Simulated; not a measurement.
Records of electronic-structure calculations.

## Stack of 2H-MoS2 under Sc2COF MXene, upper layer turned by 180° in a perpendicular field

The cell holds 8 atoms: 2 S, 1 Mo, 1 F, 2 Sc, 1 C and 1 O. Cell: a = 3.213 Å, b = 3.213 Å, c = 28.735 Å, α = 90.0°, β = 90.0°, γ = 120.0°. Regions: layer 1: 2H-MoS2, 3 atoms (2 S and 1 Mo); layer 2: Sc2COF MXene, 5 atoms (1 F, 2 Sc, 1 C and 1 O). Vacuum lies along c.

* method: plane-wave DFT, r2SCAN-D4, built-in PAW (and 1 further level or step)
* program: unnamed code
* settings of one run: cutoff 500 eV, 18×18×1 k-mesh, smearing width 0.05 eV, collinear spin, 2 layers, stack of 2H-MoS2 under Sc2COF MXene, upper layer turned by 180°, starting moments -0 -0 -0 -0.01 -0.09 -0.62 0 -0.04 μB
* cost: 8 runs, 30 min in all on 4 threads of Arm Neoverse V2, shared host (the runs of this entry)
* notes: The run is spin-polarised, with a total moment of -1.00 μB a cell (absolute 1.05). The program’s warnings: stability check not made and xc potential rough in thin density. There is no gap over 0.03 eV, with or without the field. For an open d or f shell that can be the fault of a semilocal functional without a Hubbard term. Spin-orbit coupling is left out, which matters for the bands of elements this heavy. The MXene’s terminations sit over the metal atoms of its far layer; the site over carbon or nitrogen, which some compounds prefer, was not run.
* gap without field: none
* work function, upper face: 6.69 eV
* step between the vacuum levels: 1.53 eV
* equivalent conductor thickness, atoms held: 10.3 Å

The induced dipole equals that of a perfect conductor 10.26 Å thick, while the outer atoms lie 10.73 Å apart. The two faces differ: the vacuum level above lies 1.53 eV higher than the one below.

[Hosts, paths, dates, database ids (printed as entryN), source tags and the programs' standing remarks are cut or masked in the printed files.]

[Maps of the electrostatic potential energy from the program leave out the sawtooth potential of an applied field or a dipole correction, so their vacuum need not be flat; planar profiles and work functions include it.]
